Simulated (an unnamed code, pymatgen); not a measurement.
# What does YV3 look like in a diffractometer?

Space group Pm-3m (no. 221), a = 4.0538 Å.

```csv
site,atom,x,y,z
1a,Y,0,0,0
3c,V,1/2,0,1/2
```

The structure is made up (other elements in a known structure type) and was relaxed with DFT (PBEsol) in that symmetry; it need not be stable.

Predict the lines for neutrons of λ = 1.494 Å, 5° to 120° (lines of intensity 0.1 or more), with no thermal factor.

```csv
2θ (°),d (Å),I,hkl
21.238,4.0538,98.2,100
30.212,2.8664,100.0,110
37.226,2.3404,29.9,111
43.252,2.0269,17.1,200
48.667,1.8129,84.8,210
53.664,1.6549,72.1,211
62.826,1.4332,18.6,220
67.121,1.3513,64.4,"221, 300"
71.285,1.2819,47.5,310
75.348,1.2223,29.2,311
79.337,1.1702,9.2,222
83.274,1.1243,39.8,320
87.179,1.0834,76.2,321
94.969,1.0134,5.9,400
98.889,0.9832,69.9,"322, 410"
102.852,0.9555,51.6,"411, 330"
106.879,0.9300,22.5,331
110.994,0.9064,22.5,420
115.225,0.8846,68.7,421
119.610,0.8643,34.9,332
```

The strongest lines are 110 at 30.21°, 100 at 21.24° and 210 at 48.67°. Calculated with pymatgen: kinematic powder neutron diffraction, constant wavelength, bound coherent scattering lengths of natural elements, Lorentz factor 1/(sin² θ cos θ), nuclear scattering alone.

Intensity goes as |F|² × multiplicity × Lorentz factor, with F = Σ b exp(−B s²) × Σ exp 2πi(hx + ky + lz) over the elements, s = sin θ/λ (b in fm):

| hkl | s (Å⁻¹) | Y: b·T × phase sum | V: b·T × phase sum | abs F | m | L | I |
| --- | --- | --- | --- | --- | --- | --- | --- |
| 110 | 0.174 | 7.75 × (1.00) | -0.38 × (-1.00) | 8.1 | 12 | 15.3 | 100.0 |
| 210 | 0.276 | 7.75 × (1.00) | -0.38 × (-1.00) | 8.1 | 24 | 6.5 | 84.8 |
| 310 | 0.390 | 7.75 × (1.00) | -0.38 × (-1.00) | 8.1 | 24 | 3.6 | 47.5 |

For 110, |F| is 91 % of what all atoms in phase would give; for 110 it is 91 %.

Run times and hardware (YV3), all on 4 threads of Intel Xeon Platinum 8375C at 2.90GHz (Ice Lake), shared host:

| program | run | level | atoms | k-mesh | cutoff | wall time |
| --- | --- | --- | --- | --- | --- | --- |
| pymatgen | neutron powder pattern | – | – | – | – | 1.2 s |
| unnamed code | cell relaxation | PBEsol, spin-polarised | 4 | 7×7×7 | 420 eV | 15 s |

[Logs are printed without paths, hosts, clocks, repeated set-up lines and the standing remarks that a program may print on its own settings, such as how far it seeks lower states.]

[A formula made up here can match a known compound.]
